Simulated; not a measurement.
Entries from a set of simulations; values are calculated unless marked as measured. Some values are withheld and marked by numbers in brackets.

```cif
data_zrpbo3
_symmetry_space_group_name_H-M 'Pm-3m'
_symmetry_Int_Tables_number 221
_cell_length_a 4.1411
_cell_length_b 4.1411
_cell_length_c 4.1411
_cell_angle_alpha 90.000
_cell_angle_beta 90.000
_cell_angle_gamma 90.000
_cell_volume 71.02
loop_
_atom_site_label
_atom_site_type_symbol
_atom_site_symmetry_multiplicity
_atom_site_Wyckoff_symbol
_atom_site_fract_x
_atom_site_fract_y
_atom_site_fract_z
_atom_site_occupancy
Pb1 Pb 1 a 0.00000 0.00000 0.00000 1
Zr1 Zr 1 b 0.50000 0.50000 0.50000 1
O1 O 3 c 0.50000 0.50000 0.00000 1
_calc_subject 'ZrPbO3 (model cell, started as cubic perovskite with Zr in the octahedra): from the cell to its phonons'
_calc_method 'DFT PBEsol, scalar-relativistic, plane waves, PAW; PAW set soft_1'
_calc_program 'unnamed code'
_calc_settings_of_one_run 'cutoff 420 eV, 12×12×12 k-mesh, 2×2×2 q-mesh, fixed occupations, PAW set soft 1'
_calc_cost '6 runs, 4.9 min in all on 8 threads of Arm Neoverse V2, shared host (the runs of this entry)'
_calc_notes 'The program’s warnings: vibrations at or below zero. Spin-orbit coupling is left out, which can matter for the heavy elements here. The PAW files were made for PBE and serve the other functionals too. The starting cell was built on a prototype and not taken from a measurement, so the phase need not exist. The q mesh stands for a supercell only 8.3 Å across, so branches between the solved wavevectors are rough. These are harmonic frequencies at zero temperature: anharmonic shifts, linewidths and thermal expansion are left out.'
_calc_space_group_after_relaxation_within_0p01_a 'Pm-3m'
_calc_volume_per_atom '14.2 Å³'
_calc_gap_on_the_k_mesh '2.34 eV'
_calc_highest_optical_mode_at_the_zone_centre_no_lo_to_term '[1]'
_calc_top_of_the_zone_centre_spectrum_with_the_field '[2]'
_calc_lowest_optical_zone_centre_mode '-134 cm⁻¹'
_calc_mean_high_frequency_dielectric_constant '6.95'
_calc_largest_born_charge_third_of_the_trace '5.93 e'
_calc_lowest_mode_on_the_q_mesh_acoustic_modes_at_gamma_apart '-182 cm⁻¹'
_calc_highest_frequency_on_the_path_or_at_a_solved_wavevector '834 cm⁻¹'
_calc_imaginary_modes_on_the_2x2x2_q_mesh 'yes'
```

Fill in the bracketed values.

[1] highest optical mode at the zone centre (no LO-TO term) (ZrPbO3 (model cell, started as cubic perovskite with Zr in the octahedra)): 549 cm⁻¹. Without the field, the optical modes at Γ span -134 to 549 cm⁻¹ (negative means imaginary).
[2] top of the zone-centre spectrum with the field (ZrPbO3 (model cell, started as cubic perovskite with Zr in the octahedra)): 684 cm⁻¹. With the macroscopic field of the longitudinal modes the top of the zone-centre spectrum lies at 684 cm⁻¹, against 549 cm⁻¹ without it.

[Logs are printed without paths, hosts, clocks, repeated set-up lines and the standing remarks that a program may print on its own settings, such as how far it seeks lower states.]

[Hosts, paths, dates, database ids (printed as entryN), source tags and the programs' standing remarks are cut or masked in the printed files.]
